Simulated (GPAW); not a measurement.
# STM contrast on blue phosphorene monolayer

What would a tunnelling microscope show on blue phosphorene monolayer?

Calculated with GPAW 26.7.0; GPAW, PAW setups; layer in a repeated cell with vacuum, relaxation of atoms and in-plane cell, in the first sound run; inputs show where later runs differ.

### 1. The structure

The cell holds 2 atoms: 2 P. Cell: a = 3.280 Å, b = 3.280 Å, c = 15.240 Å, α = 90.0°, β = 90.0°, γ = 120.0°. Vacuum lies along c.

### 2. Relaxation

The atoms are relaxed first, since the surface dipole, and with it the work function, follows the positions of the outer layers.

Contents of run.py:

```python
import json
import numpy as np
from ase import Atoms
from ase.filters import FrechetCellFilter
from ase.optimize import BFGS
from gpaw import GPAW, PW

slab = Atoms(
    ['P', 'P'],
    positions=[
        [1.64000, 0.94685, 7.00000],
        [-0.00000, 1.89371, 8.24000]],
    cell=[[3.28, 0.0, 0.0], [-1.64, 2.84056, 0.0], [0.0, 0.0, 15.24]],
    pbc=[True, True, True])

slab.calc = GPAW(mode=PW(600), xc='PBE', kpts={'size': (12, 12, 1), 'gamma': True},
                 occupations={'name': 'fermi-dirac', 'width': 0.05}, nbands='160%',
                 convergence={'density': 1e-05}, maxiter=200,
                 symmetry={'tolerance': 1e-3}, txt='slab.txt')
result = {}
# The in-plane cell is free; stress needs a cell that repeats along all three vectors
path = []
opt = BFGS(FrechetCellFilter(slab, mask=[1, 1, 0, 0, 0, 1]), maxstep=0.2)
opt.attach(lambda: path.append((slab.get_potential_energy(), slab.positions.tolist(), slab.get_forces().tolist())))
result['relaxed'] = bool(opt.run(fmax=0.02, steps=45))
result['path'] = path
result['cell'] = slab.cell.tolist()
print('in-plane lattice', slab.cell.cellpar().round(4)[[0, 1, 5]])
energy = slab.get_potential_energy()
fermi = slab.calc.get_fermi_level()
v = slab.calc.get_electrostatic_potential().mean((0, 1)) - fermi
n = slab.calc.get_pseudo_density().mean((0, 1))
L = slab.cell[2, 2]
z = np.arange(len(v)) * L / len(v)
low, high = slab.positions[:, 2].min(), slab.positions[:, 2].max()
below, above = np.interp([low - 4.8, high + 4.8], z, v)
slopes = [np.interp(x, z, np.gradient(v, z)) for x in (low - 4.8, high + 4.8)]
eps = np.array([[slab.calc.get_eigenvalues(k, s) for k in range(len(slab.calc.get_ibz_k_points()))]
                for s in range(slab.calc.get_number_of_spins())]) - fermi
top, bottom = eps[eps < 0].max(), eps[eps > 0].min()
dipole = slab.get_dipole_moment()[2]
print(f'energy {energy:.4f} eV, Fermi level {fermi:.4f} eV, dipole {dipole:.5f} e A')
print(f'potential 4.8 A off the faces, from the Fermi level: lower {below:.4f} eV, upper {above:.4f} eV')
print(f'slope of the potential there: lower {slopes[0]:.5f}, upper {slopes[1]:.5f} eV/A')
print(f'nearest levels on the mesh: {top:.4f} and {bottom:.4f} eV')
print('magnetic moment', round(slab.get_magnetic_moment(), 3))
result.update(energy=energy, fermi=fermi, dipole=dipole, below=below, above=above, slopes=slopes, edges=[top, bottom],
              z=z.tolist(), v=v.tolist(), n=n.tolist(), positions=slab.positions.tolist(),
              forces=slab.get_forces(apply_constraint=False).tolist(), moments=slab.get_magnetic_moments().tolist())
json.dump(result, open('result.json', 'w'))
```

On the command line:

```console
OMP_NUM_THREADS=1 OPENBLAS_NUM_THREADS=1 python run.py
```

Log:

```text
Step          Energy          fmax
BFGS:    0      -10.646396        0.072129
BFGS:    1      -10.646568        0.034321
BFGS:    2      -10.646656        0.012562
in-plane lattice [  3.2829   3.2829 120.    ]
energy -10.6467 eV, Fermi level -2.1274 eV, dipole 0.00001 e A
potential 4.8 A off the faces, from the Fermi level: lower 5.1887 eV, upper 5.1887 eV
slope of the potential there: lower -0.00014, upper 0.00014 eV/A
nearest levels on the mesh: -0.9825 and 0.9534 eV
magnetic moment 0.0
```

The job ended after 22 s (1 thread of Arm Neoverse V2, shared host; peak memory 0.22 GiB).

Numbers from this step:

* dipole along the normal: 1.08e-5 e·Å
* levels nearest the Fermi level on the mesh: -0.9825, 0.9534 eV from the Fermi level

Table of electrostatic potential energy of an electron (without an applied field's), less the Fermi level, planar mean by z:

```csv
z (Å),"electrostatic potential energy of an electron (without an applied field's), less the Fermi level, planar mean (eV)"
0.0,5.19
0.5,5.19
1.0,5.19
1.5,5.19
2.0,5.19
2.5,5.19
3.0,5.19
3.5,5.19
4.0,5.18
4.5,5.15
5.0,5.03
5.5,4.52
6.0,2.40
6.5,-5.23
7.0,-16.1
7.5,-9.76
8.0,-13.8
8.5,-11.7
9.0,-0.205
9.5,3.85
10.0,4.87
10.5,5.11
11.0,5.17
11.5,5.18
12.0,5.19
12.5,5.19
13.0,5.19
13.5,5.19
14.0,5.19
14.5,5.19
15.0,5.19
```

Pseudo valence density, planar mean against z:

```csv
z (Å),"pseudo valence density, planar mean (e/Å³)"
0.00,0
0.51,0
1.02,0
1.52,0
2.03,1.9e-6
2.54,7.5e-6
3.05,3.1e-5
3.56,1.2e-4
4.23,8.2e-4
4.74,0.00344
5.25,0.0148
5.76,0.0619
6.27,0.201
6.77,0.291
7.28,0.407
7.79,0.454
8.30,0.291
8.81,0.256
9.31,0.0962
9.82,0.0240
10.33,0.00558
10.84,0.00132
11.51,2.0e-4
12.02,4.9e-5
12.53,1.2e-5
13.04,3.0e-6
13.55,7.8e-7
14.05,0
14.56,0
15.07,0
```

The relaxation lowered the energy of the cell by 2.6e-4 eV (energies extrapolated to zero smearing; the optimiser's log prints free energies). The largest force left on a free atom is 0.0081 eV/Å.

### 3. The slab's potential

The work function is the vacuum plateau of the electrostatic potential less the Fermi level; a dipole layer lets the two faces have plateaus of their own.

This step: GPAW, PAW setups; slab in vacuum (GPAW 26.7.0).

Contents of run.py:

```python
import json
import numpy as np
from ase import Atoms
from ase.dft.stm import STM
from gpaw import GPAW, PW

slab = Atoms(
    ['P', 'P'],
    positions=[
        [1.64147, 0.94770, 7.00000],
        [0.00000, 1.89541, 8.24429]],
    cell=[[3.28295, -0.0, 0.0], [-1.64147, 2.84311, 0.0], [0.0, 0.0, 15.2443]],
    pbc=[True, True, False])

slab.calc = GPAW(mode=PW(400), xc='PBE', kpts={'size': (12, 12, 1), 'gamma': True},
                 occupations={'name': 'fermi-dirac', 'width': 0.05}, nbands='160%',
                 convergence={'density': 1e-05}, maxiter=200,
                 poissonsolver={'dipolelayer': 'xy'},
                 symmetry={'tolerance': 1e-3}, txt='slab.txt')
result = {}
energy = slab.get_potential_energy()
fermi = slab.calc.get_fermi_level()
v = slab.calc.get_electrostatic_potential().mean((0, 1)) - fermi
n = slab.calc.get_pseudo_density().mean((0, 1))
L = slab.cell[2, 2]
z = np.arange(len(v)) * L / len(v)
low, high = slab.positions[:, 2].min(), slab.positions[:, 2].max()
below, above = np.interp([low - 4.8, high + 4.8], z, v)
slopes = [np.interp(x, z, np.gradient(v, z)) for x in (low - 4.8, high + 4.8)]
eps = np.array([[slab.calc.get_eigenvalues(k, s) for k in range(len(slab.calc.get_ibz_k_points()))]
                for s in range(slab.calc.get_number_of_spins())]) - fermi
top, bottom = eps[eps < 0].max(), eps[eps > 0].min()
dipole = slab.get_dipole_moment()[2]
print(f'energy {energy:.4f} eV, Fermi level {fermi:.4f} eV, dipole {dipole:.5f} e A')
print(f'potential 4.8 A off the faces, from the Fermi level: lower {below:.4f} eV, upper {above:.4f} eV')
print(f'slope of the potential there: lower {slopes[0]:.5f}, upper {slopes[1]:.5f} eV/A')
print(f'nearest levels on the mesh: {top:.4f} and {bottom:.4f} eV')
print('magnetic moment', round(slab.get_magnetic_moment(), 3))
result.update(energy=energy, fermi=fermi, dipole=dipole, below=below, above=above, slopes=slopes, edges=[top, bottom],
              z=z.tolist(), v=v.tolist(), n=n.tolist(), positions=slab.positions.tolist(),
              forces=slab.get_forces(apply_constraint=False).tolist(), moments=slab.get_magnetic_moments().tolist())

# Images need the states of the whole zone, up to time reversal
slab.calc = slab.calc.fixed_density(symmetry={'point_group': False}, txt='states.txt', nbands='250%',
                                    convergence={'bands': 'CBM+1.3'})
stm = STM(slab)
result['stm'] = []
for bias in [-1.0, 1.0]:
    height = high + 4.0
    current = stm.get_averaged_current(bias, height)
    x, y, h = stm.scan(bias, current)
    i, f = divmod(height / L * stm.ldos.shape[2], 1)
    I = abs((1 - f) * stm.ldos[:, :, int(i)] + f * stm.ldos[:, :, int(i) + 1])
    print(f'bias {bias} V: mean current at 4.0 A {current:.4e}, corrugation {np.ptp(h):.4f} A')
    result['stm'].append(dict(bias=bias, current=current, h=(h - high).tolist(), I=I.tolist()))
json.dump(result, open('result.json', 'w'))
```

Log:

```text
energy -10.6439 eV, Fermi level -2.1304 eV, dipole -0.00004 e A
potential 4.8 A off the faces, from the Fermi level: lower 5.1903 eV, upper 5.1914 eV
slope of the potential there: lower -0.00014, upper 0.00014 eV/A
nearest levels on the mesh: -0.9804 and 0.9559 eV
magnetic moment 0.0
bias -1.0 V: mean current at 4.0 A 6.8220e-07, corrugation 0.1492 A
bias 1.0 V: mean current at 4.0 A 1.0507e-06, corrugation 0.0609 A
```

Run time: 22 s. Hardware: 1 thread; peak memory 0.23 GiB.

Numbers from this step:

```yaml
dipole_along_the_normal: -4.33e-5 e·Å
levels_nearest_the_fermi_level_on_the_mesh: -0.9804, 0.9559 eV from the Fermi level
upper_work_function: 5.191 eV
lower_work_function: 5.190 eV
corrugation_minus_1: 0.1492 Å
corrugation_1: 0.06089 Å
upper_ionisation_energy: 6.172 eV
```

The electrostatic potential energy of an electron (without an applied field's), less the Fermi level, planar mean by z:

```csv
z (Å),"electrostatic potential energy of an electron (without an applied field's), less the Fermi level, planar mean (eV)"
0.0,5.19
0.5,5.19
1.0,5.19
1.5,5.19
2.0,5.19
2.5,5.19
3.0,5.19
3.5,5.19
4.0,5.18
4.5,5.15
5.0,5.03
5.5,4.52
6.0,2.40
6.5,-5.20
7.0,-16.1
7.5,-9.76
8.0,-13.7
8.5,-11.7
9.0,-0.211
9.5,3.84
10.0,4.86
10.5,5.11
11.0,5.17
11.5,5.19
12.0,5.19
12.5,5.19
13.0,5.19
13.5,5.19
14.0,5.19
14.5,5.19
15.0,5.19
```

Table of pseudo valence density, planar mean by z:

```csv
z (Å),"pseudo valence density, planar mean (e/Å³)"
0.00,0
0.42,0
0.85,0
1.27,5.5e-7
1.69,1.1e-6
2.12,2.7e-6
2.54,7.9e-6
2.75,1.3e-5
3.18,4.3e-5
3.60,1.4e-4
4.02,4.5e-4
4.45,0.00148
4.87,0.00494
5.29,0.0167
5.72,0.0551
6.14,0.157
6.56,0.284
6.99,0.298
7.41,0.445
7.62,0.469
8.05,0.372
8.47,0.291
8.89,0.230
9.32,0.0961
9.74,0.0306
10.16,0.00907
10.59,0.00270
11.01,8.2e-4
11.43,2.5e-4
11.86,7.8e-5
12.28,2.5e-5
12.49,1.3e-5
12.92,3.8e-6
13.34,9.9e-7
13.76,0
14.19,0
14.61,0
15.03,0
```

Tip height over the top atom over a1 and a2. Sample bias -1 V, constant current at the mean current 4.0 Å over the top atom.

Ten even steps from '0' (3.94 Å) to '9' (4.08 Å):
```
1223455665543221
2235567776553221
2356788887653222
3457899987543222
4568999986542222
4578999875432123
4678998764321123
5678887653211123
4567765432100123
4556554321000123
4455443210000123
3333322110001122
2222221111111122
2222222222222222
1112223333332221
1122344454443221
```
Columns: a1 from 0 to 0.938; rows upwards: a2 from 0 to 0.938.

Local density of states summed over the bias window over a1 and a2. Sample bias -1 V, constant height 4.0 Å over the top atom.

Values in units of 1e-7 arbitrary, 16 rows by 16 columns:
```
6.1 6.2 6.4 6.7 6.9 7.2 7.4 7.5 7.5 7.4 7.2 6.9 6.7 6.4 6.2 6.1
6.2 6.4 6.7 7.1 7.4 7.7 7.9 8.0 7.9 7.7 7.4 7.1 6.7 6.4 6.2 6.1
6.3 6.7 7.1 7.5 7.9 8.2 8.4 8.4 8.2 7.9 7.5 7.1 6.7 6.3 6.2 6.2
6.5 6.9 7.4 7.9 8.3 8.6 8.7 8.6 8.3 7.9 7.4 6.9 6.5 6.3 6.2 6.3
6.7 7.2 7.7 8.2 8.6 8.8 8.8 8.6 8.2 7.7 7.2 6.7 6.4 6.2 6.2 6.4
6.9 7.4 7.9 8.4 8.7 8.8 8.7 8.4 7.9 7.4 6.9 6.5 6.2 6.1 6.2 6.5
7.0 7.5 8.0 8.4 8.6 8.6 8.4 8.0 7.5 7.0 6.6 6.2 6.1 6.1 6.2 6.6
7.1 7.5 7.9 8.2 8.3 8.2 7.9 7.5 7.1 6.6 6.3 6.0 5.9 6.0 6.3 6.6
7.0 7.4 7.7 7.9 7.9 7.7 7.4 7.0 6.6 6.3 6.0 5.8 5.8 6.0 6.3 6.6
6.9 7.2 7.4 7.5 7.4 7.2 6.9 6.6 6.3 6.0 5.8 5.7 5.8 6.0 6.3 6.6
6.7 6.9 7.1 7.1 6.9 6.7 6.5 6.2 6.0 5.8 5.7 5.7 5.8 6.0 6.2 6.5
6.5 6.7 6.7 6.7 6.5 6.4 6.2 6.1 5.9 5.8 5.8 5.8 5.9 6.1 6.2 6.4
6.3 6.4 6.4 6.3 6.3 6.2 6.1 6.1 6.0 6.0 6.0 6.0 6.1 6.1 6.2 6.3
6.2 6.2 6.2 6.2 6.2 6.2 6.2 6.2 6.3 6.3 6.3 6.2 6.2 6.2 6.2 6.2
6.1 6.1 6.1 6.2 6.3 6.4 6.5 6.6 6.6 6.6 6.6 6.5 6.4 6.3 6.2 6.1
6.0 6.1 6.2 6.3 6.5 6.7 6.9 7.0 7.1 7.0 6.9 6.7 6.5 6.3 6.2 6.1
```
Columns: a1 from 0 to 0.938; rows upwards: a2 from 0 to 0.938.

Tip height over the top atom over a1 and a2. Sample bias 1 V, constant current at the mean current 4.0 Å over the top atom.

Ten even steps from '0' (3.969 Å) to '9' (4.030 Å):
```
9987654444567899
9876544444567899
8766544445667888
6655544455566666
5544444444555555
4444444444444444
3444444443322223
3444544432100012
3445544321000012
4556554310000013
5666654200000024
6777654200000245
8888654200002456
9998654211124568
9998654322345689
9998654333456899
```
Columns: a1 from 0 to 0.938; rows upwards: a2 from 0 to 0.938.

Local density of states summed over the bias window over a1 and a2. Sample bias 1 V, constant height 4.0 Å over the top atom.

Ten even steps from '_' (0.96 × 1e-6 arbitrary) to '@' (1.16 × 1e-6 arbitrary):
```
@@@@%%##++==--------==++##%%@@@@
@@%%##**++==------==++**##%%@@@@
####**++====----====++**####%%%%
**++++======--======++++********
==========================++++==
----------==--------------==----
--------====--------::::::::::::
------======------::..______..::
----========----::..________..::
--==++++++==--::..__________..::
==++****++==--::____________::--
**######**==--::__________::--==
##%%%%##**++==::________::==++**
@@@@@@%%**++--::......::--++**%%
@@@@@@%%**==--::::::::--==**%%@@
@@@@@@##**==----------==**##@@@@
```
Columns: a1 from 0 to 0.938; rows upwards: a2 from 0 to 0.938.

The layer is gapped, so the Fermi level lies somewhere inside the gap, set by smearing and numerics, and these work functions are no property of the material; the band edges below the vacuum level are. The potential is flat to 1.4e-4 eV/Å where it is read, so the vacuum is wide enough.

### 4. A changed run

One more run, with changed settings.

run.py, as its differences from that of step 3:

```diff
@@ -3,4 +3,4 @@
 from ase import Atoms
-from ase.dft.stm import STM
 from gpaw import GPAW, PW
+from gpaw.external import ConstantElectricField
 
@@ -12,3 +12,3 @@
     cell=[[3.28295, -0.0, 0.0], [-1.64147, 2.84311, 0.0], [0.0, 0.0, 15.2443]],
-    pbc=[True, True, False])
+    pbc=[True, True, True])
 
@@ -16,4 +16,4 @@
                  occupations={'name': 'fermi-dirac', 'width': 0.05}, nbands='160%',
-                 convergence={'density': 1e-05}, maxiter=200,
-                 poissonsolver={'dipolelayer': 'xy'},
+                 convergence={'density': 1e-05}, maxiter=50,
+                 external=ConstantElectricField(0.1, [0, 0, 1]),
                  symmetry={'tolerance': 1e-3}, txt='slab.txt')
@@ -41,16 +41,2 @@
               forces=slab.get_forces(apply_constraint=False).tolist(), moments=slab.get_magnetic_moments().tolist())
-
-# Images need the states of the whole zone, up to time reversal
-slab.calc = slab.calc.fixed_density(symmetry={'point_group': False}, txt='states.txt', nbands='250%',
-                                    convergence={'bands': 'CBM+1.3'})
-stm = STM(slab)
-result['stm'] = []
-for bias in [-1.0, 1.0]:
-    height = high + 4.0
-    current = stm.get_averaged_current(bias, height)
-    x, y, h = stm.scan(bias, current)
-    i, f = divmod(height / L * stm.ldos.shape[2], 1)
-    I = abs((1 - f) * stm.ldos[:, :, int(i)] + f * stm.ldos[:, :, int(i) + 1])
-    print(f'bias {bias} V: mean current at 4.0 A {current:.4e}, corrugation {np.ptp(h):.4f} A')
-    result['stm'].append(dict(bias=bias, current=current, h=(h - high).tolist(), I=I.tolist()))
 json.dump(result, open('result.json', 'w'))
```

Log:

```text
energy -10.6452 eV, Fermi level -2.1335 eV, dipole 0.02564 e A
potential 4.8 A off the faces, from the Fermi level: lower 5.2661 eV, upper 5.1227 eV
slope of the potential there: lower 0.03240, upper 0.03271 eV/A
nearest levels on the mesh: -0.9783 and 0.9580 eV
magnetic moment 0.0
```

Elapsed: 20 s, on 1 thread; peak memory 0.19 GiB.

The run finished. A setting was moved off its sound value on purpose, so it serves as a test and not as the result.

The fault put into the input: a field without a dipole layer in a repeating cell (field = 0.1, dipole = false and pbc_z = true).

The two runs compared:

| quantity | this run | sound run | difference |
| --- | --- | --- | --- |
| dipole along the normal (e·Å) | 0.025641 | -4.331e-5 | 0.0257 |

The two runs differ clearly in the dipole along the normal: 0.0256 e·Å against -4.3e-5 e·Å.

### 5. Results

- work function, both faces (Fermi level placed in the gap by the smearing): 5.19 eV
- ionisation energy from the upper face (highest filled level on the mesh): 6.17 eV
- electron affinity from the upper face (lowest empty Kohn-Sham level on the mesh): 4.24 eV
- dipole along the normal: -4.3e-5 e Å, near the numerical noise
- corrugation at -1 V: 0.149 Å
- corrugation at 1 V: 0.0609 Å

The corrugation at constant current is largest at -1 V, where the tip height varies by 0.15 Å over the cell. Negative sample bias images filled states, positive bias empty ones. The levels nearest the Fermi level on the mesh lie 1.94 eV apart, so the slab is gapped there: the smearing puts the Fermi level inside the gap, and from either face the ionisation energy is the work function plus 0.98 eV. Both are Kohn-Sham levels on the mesh, and semilocal gaps are too small, so the affinity tends to come out too large and the ionisation energy too small. The images are of Tersoff-Hamann type: an s-wave tip, no tip-sample forces, heights closer than in a microscope. Biases count from a Fermi level whose place in the gap is arbitrary, so only their reach past the band edges has a meaning. The layer's cell and atoms come from the relaxation; spin-orbit coupling and temperature are left out.

[Logs are printed without paths, hosts, clocks, repeated set-up lines and the standing remarks that a program may print on its own settings, such as how far it seeks lower states.]

[Hosts, paths, dates, database ids (printed as entryN), source tags and the programs' standing remarks are cut or masked in the printed files.]
